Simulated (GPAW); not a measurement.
# Work function of Cl-GaAs-Cl chair monolayer at several levels, part 2 of 3

Wanted: work functions and dipole of Cl-GaAs-Cl chair monolayer, with the cost of each level. Where a layer proves gapped, the work function hangs on where the smearing puts the Fermi level, and the band edges take its place.

GPAW 26.7.0; GPAW, PAW setups; layer in a repeated cell with vacuum, relaxation of atoms and in-plane cell (the session's first sound run).

So far, upper work function (eV): step 3 (plane waves, PBE) 6.78.

## (4) OptPBE vdW: xc = "optPBE-vdW"

Level of this step: GPAW, PAW setups; slab in vacuum (GPAW).

The same geometry under optPBE-vdW, to see how far the functional moves the levels against the vacuum (the van der Waals functionals take revPBE setups).

run.py

```python
import json
import numpy as np
from ase import Atoms
from gpaw import GPAW, PW

slab = Atoms(
    ['Cl', 'As', 'Ga', 'Cl'],
    positions=[
        [2.10148, 1.21330, 7.00000],
        [2.10148, 1.21330, 9.19691],
        [-0.00000, 2.42658, 9.91847],
        [-0.00000, 2.42658, 12.10444]],
    cell=[[4.20297, 0.0, 0.0], [-2.10148, 3.63988, 0.0], [0.0, 0.0, 19.1044]],
    pbc=[True, True, False])

slab.calc = GPAW(mode=PW(400), xc='optPBE-vdW', kpts={'size': (9, 9, 1), 'gamma': True},
                 occupations={'name': 'fermi-dirac', 'width': 0.05}, nbands='200%',
                 convergence={'density': 1e-05}, maxiter=200,
                 poissonsolver={'dipolelayer': 'xy'},
                 symmetry={'tolerance': 1e-3}, txt='slab.txt')
result = {}
energy = slab.get_potential_energy()
fermi = slab.calc.get_fermi_level()
v = slab.calc.get_electrostatic_potential().mean((0, 1)) - fermi
n = slab.calc.get_pseudo_density().mean((0, 1))
L = slab.cell[2, 2]
z = np.arange(len(v)) * L / len(v)
low, high = slab.positions[:, 2].min(), slab.positions[:, 2].max()
below, above = np.interp([low - 4.8, high + 4.8], z, v)
slopes = [np.interp(x, z, np.gradient(v, z)) for x in (low - 4.8, high + 4.8)]
eps = np.array([[slab.calc.get_eigenvalues(k, s) for k in range(len(slab.calc.get_ibz_k_points()))]
                for s in range(slab.calc.get_number_of_spins())]) - fermi
top, bottom = eps[eps < 0].max(), eps[eps > 0].min()
dipole = slab.get_dipole_moment()[2]
print(f'energy {energy:.4f} eV, Fermi level {fermi:.4f} eV, dipole {dipole:.5f} e A')
print(f'potential 4.8 A off the faces, from the Fermi level: lower {below:.4f} eV, upper {above:.4f} eV')
print(f'slope of the potential there: lower {slopes[0]:.5f}, upper {slopes[1]:.5f} eV/A')
print(f'nearest levels on the mesh: {top:.4f} and {bottom:.4f} eV')
print('magnetic moment', round(slab.get_magnetic_moment(), 3))
result.update(energy=energy, fermi=fermi, dipole=dipole, below=below, above=above, slopes=slopes, edges=[top, bottom],
              z=z.tolist(), v=v.tolist(), n=n.tolist(), positions=slab.positions.tolist(),
              forces=slab.get_forces(apply_constraint=False).tolist(), moments=slab.get_magnetic_moments().tolist())
json.dump(result, open('result.json', 'w'))
```

Command:

```sh
> OMP_NUM_THREADS=1 OPENBLAS_NUM_THREADS=1 python run.py
```

What it wrote:

```text
energy -47.7661 eV, Fermi level -3.3154 eV, dipole -0.08545 e A
potential 4.8 A off the faces, from the Fermi level: lower 5.9709 eV, upper 6.9803 eV
slope of the potential there: lower 0.00001, upper 0.00002 eV/A
nearest levels on the mesh: -0.3784 and 0.3283 eV
magnetic moment 0.0
```

The job ended after 27 s (1 thread of Intel Xeon Platinum 8488C (Sapphire Rapids), shared host; peak memory 0.4 GiB).

This step gave:

* dipole along the normal: -0.08545 e·Å
* levels nearest the Fermi level on the mesh: -0.3784, 0.3283 eV from the Fermi level
* upper work function: 6.980 eV
* lower work function: 5.971 eV
* upper ionisation energy: 7.359 eV

The electrostatic potential energy of an electron (without an applied field's), less the Fermi level, planar mean by z:

```
z (Å)  electrostatic potential energy of an electron (without an applied field's), less the Fermi level, planar mean (eV)
  0.0                                                                                                                6.48
  0.5                                                                                                                5.97
  1.0                                                                                                                5.97
  1.5                                                                                                                5.97
  2.0                                                                                                                5.97
  2.5                                                                                                                5.97
  3.0                                                                                                                5.97
  3.5                                                                                                                5.97
  4.0                                                                                                                5.97
  4.5                                                                                                                5.97
  5.0                                                                                                                5.94
  5.5                                                                                                                5.82
  6.0                                                                                                                5.10
  6.5                                                                                                                1.16
  7.0                                                                                                               -7.21
  7.5                                                                                                               0.330
  8.0                                                                                                                2.86
  8.5                                                                                                              -0.495
  9.0                                                                                                               -9.23
  9.5                                                                                                               -11.8
 10.0                                                                                                               -8.64
 10.5                                                                                                               -1.18
 11.0                                                                                                                3.13
 11.5                                                                                                                2.30
 12.0                                                                                                               -5.82
 12.5                                                                                                               0.181
 13.0                                                                                                                5.66
 13.5                                                                                                                6.75
 14.0                                                                                                                6.94
 14.5                                                                                                                6.97
 15.0                                                                                                                6.98
 15.5                                                                                                                6.98
 16.0                                                                                                                6.98
 16.5                                                                                                                6.98
 17.0                                                                                                                6.98
 17.5                                                                                                                6.98
 18.0                                                                                                                6.98
 18.5                                                                                                                6.98
```

The pseudo valence density, planar mean by z:

```
z (Å)  pseudo valence density, planar mean (e/Å³)
 0.00                                      1.0e-6
 0.42                                      1.1e-6
 1.06                                     -1.2e-6
 1.49                                     -1.2e-6
 2.12                                      1.5e-6
 2.55                                      1.9e-6
 2.97                                      3.2e-6
 3.61                                      1.3e-5
 4.03                                      6.2e-5
 4.67                                      5.7e-4
 5.09                                     0.00242
 5.52                                      0.0107
 6.16                                      0.0981
 6.58                                       0.276
 7.22                                       0.310
 7.64                                       0.200
 8.07                                       0.110
 8.70                                       0.196
 9.13                                       0.197
 9.76                                       0.201
10.19                                       0.122
10.83                                      0.0976
11.25                                       0.140
11.67                                       0.282
12.31                                       0.308
12.74                                       0.183
13.37                                      0.0238
13.80                                     0.00535
14.22                                     0.00125
14.86                                      1.4e-4
15.28                                      3.4e-5
15.92                                      3.5e-6
16.34                                      4.5e-7
16.77                                     -3.6e-7
17.41                                      7.6e-7
17.83                                      8.2e-7
18.47                                     -9.0e-7
18.89                                     -9.8e-7
```

Force by atom:

```
atom  x (eV/Å)  y (eV/Å)  z (eV/Å)   size
 Cl1     0.000     0.000    -0.279  0.279
 As2     0.000     0.000     0.184  0.184
 Ga3     0.000     0.000    -0.075  0.075
 Cl4     0.000     0.000     0.169  0.169
```

The highest filled level lies 0.378 eV under the Fermi level, so the ionisation energy from the upper face is 6.980 + 0.378 = 7.359 eV, against 7.155 eV in the base run.

## (5) Self-consistent run: xc = "LDA"

The same geometry under LDA, to see how far the functional moves the levels against the vacuum.

run.py, as its differences from that of step 4:

```diff
@@ -15,3 +15,3 @@
 
-slab.calc = GPAW(mode=PW(400), xc='optPBE-vdW', kpts={'size': (9, 9, 1), 'gamma': True},
+slab.calc = GPAW(mode=PW(400), xc='LDA', kpts={'size': (9, 9, 1), 'gamma': True},
                  occupations={'name': 'fermi-dirac', 'width': 0.05}, nbands='200%',
```

What it wrote:

```text
energy -15.3432 eV, Fermi level -3.4330 eV, dipole -0.08229 e A
potential 4.8 A off the faces, from the Fermi level: lower 6.0252 eV, upper 6.9971 eV
slope of the potential there: lower 0.00001, upper 0.00002 eV/A
nearest levels on the mesh: -0.2846 and 0.2344 eV
magnetic moment 0.0
```

Wall time 15 s (1 thread); peak memory 0.21 GiB.

This step gave:

- dipole along the normal: -0.08229 e·Å
- levels nearest the Fermi level on the mesh: -0.2846, 0.2344 eV from the Fermi level
- upper work function: 6.997 eV
- lower work function: 6.025 eV
- upper ionisation energy: 7.282 eV

The highest filled level lies 0.285 eV under the Fermi level, so the ionisation energy from the upper face is 6.997 + 0.285 = 7.282 eV, against 7.155 eV in the base run.

## (6) Self-consistent run: xc = "vdW-DF2"

The same geometry under vdW-DF2, to see how far the functional moves the levels against the vacuum (the van der Waals functionals take revPBE setups).

run.py, as its differences from that of step 5:

```diff
@@ -15,3 +15,3 @@
 
-slab.calc = GPAW(mode=PW(400), xc='LDA', kpts={'size': (9, 9, 1), 'gamma': True},
+slab.calc = GPAW(mode=PW(400), xc='vdW-DF2', kpts={'size': (9, 9, 1), 'gamma': True},
                  occupations={'name': 'fermi-dirac', 'width': 0.05}, nbands='200%',
```

What it wrote:

```text
energy -197.0695 eV, Fermi level -3.5103 eV, dipole -0.08468 e A
potential 4.8 A off the faces, from the Fermi level: lower 6.2173 eV, upper 7.2175 eV
slope of the potential there: lower -0.00003, upper 0.00005 eV/A
nearest levels on the mesh: -0.3009 and 0.2510 eV
magnetic moment 0.0
```

Elapsed: 26 s, on 1 thread; peak memory 0.4 GiB.

This step gave:

```
dipole along the normal                    : -0.08468 e·Å
levels nearest the Fermi level on the mesh : -0.3009, 0.2510 eV from the Fermi level
upper work function                        : 7.218 eV
lower work function                        : 6.217 eV
upper ionisation energy                    : 7.518 eV
```

The highest filled level lies 0.301 eV under the Fermi level, so the ionisation energy from the upper face is 7.218 + 0.301 = 7.518 eV, against 7.155 eV in the base run.

## (7) Self-consistent run: xc = "revPBE"

The same geometry under revPBE, to see how far the functional moves the levels against the vacuum.

run.py, as its differences from that of step 6:

```diff
@@ -15,3 +15,3 @@
 
-slab.calc = GPAW(mode=PW(400), xc='vdW-DF2', kpts={'size': (9, 9, 1), 'gamma': True},
+slab.calc = GPAW(mode=PW(400), xc='revPBE', kpts={'size': (9, 9, 1), 'gamma': True},
                  occupations={'name': 'fermi-dirac', 'width': 0.05}, nbands='200%',
```

What it wrote:

```text
energy -12.7631 eV, Fermi level -3.0603 eV, dipole -0.08716 e A
potential 4.8 A off the faces, from the Fermi level: lower 5.6602 eV, upper 6.6898 eV
slope of the potential there: lower 0.00001, upper 0.00002 eV/A
nearest levels on the mesh: -0.4180 and 0.3679 eV
magnetic moment 0.0
```

The job ended after 16 s (1 thread; peak memory 0.22 GiB).

This step gave:

```yaml
dipole_along_the_normal: -0.08716 e·Å
levels_nearest_the_fermi_level_on_the_mesh: -0.4180, 0.3679 eV from the Fermi level
upper_work_function: 6.690 eV
lower_work_function: 5.660 eV
upper_ionisation_energy: 7.108 eV
```

The highest filled level lies 0.418 eV under the Fermi level, so the ionisation energy from the upper face is 6.690 + 0.418 = 7.108 eV, against 7.155 eV in the base run.

## (8) Self-consistent run: xc = "RPBE"

The same geometry under RPBE, to see how far the functional moves the levels against the vacuum.

run.py, as its differences from that of step 7:

```diff
@@ -15,3 +15,3 @@
 
-slab.calc = GPAW(mode=PW(400), xc='revPBE', kpts={'size': (9, 9, 1), 'gamma': True},
+slab.calc = GPAW(mode=PW(400), xc='RPBE', kpts={'size': (9, 9, 1), 'gamma': True},
                  occupations={'name': 'fermi-dirac', 'width': 0.05}, nbands='200%',
```

What it wrote:

```text
energy -12.6947 eV, Fermi level -3.0524 eV, dipole -0.08755 e A
potential 4.8 A off the faces, from the Fermi level: lower 5.6642 eV, upper 6.6983 eV
slope of the potential there: lower 0.00001, upper 0.00002 eV/A
nearest levels on the mesh: -0.4306 and 0.3804 eV
magnetic moment 0.0
```

It took 16 s on 1 thread; peak memory 0.22 GiB.

This step gave:

- dipole along the normal: -0.08755 e·Å
- levels nearest the Fermi level on the mesh: -0.4306, 0.3804 eV from the Fermi level
- upper work function: 6.698 eV
- lower work function: 5.664 eV
- upper ionisation energy: 7.129 eV

Table of electrostatic potential energy of an electron (without an applied field's), less the Fermi level, planar mean by z:

```
z (Å)  electrostatic potential energy of an electron (without an applied field's), less the Fermi level, planar mean (eV)
  0.0                                                                                                                6.18
  0.5                                                                                                                5.66
  1.0                                                                                                                5.66
  1.5                                                                                                                5.66
  2.0                                                                                                                5.66
  2.5                                                                                                                5.66
  3.0                                                                                                                5.66
  3.5                                                                                                                5.66
  4.0                                                                                                                5.66
  4.5                                                                                                                5.66
  5.0                                                                                                                5.64
  5.5                                                                                                                5.52
  6.0                                                                                                                4.82
  6.5                                                                                                               0.904
  7.0                                                                                                               -7.46
  7.5                                                                                                               0.101
  8.0                                                                                                                2.66
  8.5                                                                                                              -0.684
  9.0                                                                                                               -9.42
  9.5                                                                                                               -12.0
 10.0                                                                                                               -8.82
 10.5                                                                                                               -1.37
 11.0                                                                                                                2.94
 11.5                                                                                                                2.10
 12.0                                                                                                               -6.04
 12.5                                                                                                             -0.0472
 13.0                                                                                                                5.42
 13.5                                                                                                                6.48
 14.0                                                                                                                6.66
 14.5                                                                                                                6.69
 15.0                                                                                                                6.70
 15.5                                                                                                                6.70
 16.0                                                                                                                6.70
 16.5                                                                                                                6.70
 17.0                                                                                                                6.70
 17.5                                                                                                                6.70
 18.0                                                                                                                6.70
 18.5                                                                                                                6.70
```

The highest filled level lies 0.431 eV under the Fermi level, so the ionisation energy from the upper face is 6.698 + 0.431 = 7.129 eV, against 7.155 eV in the base run.

(Part 2 of 3 ends here.)

[Logs are printed without paths, hosts, clocks, repeated set-up lines and the standing remarks that a program may print on its own settings, such as how far it seeks lower states.]

[Hosts, paths, dates, database ids (printed as entryN), source tags and the programs' standing remarks are cut or masked in the printed files.]
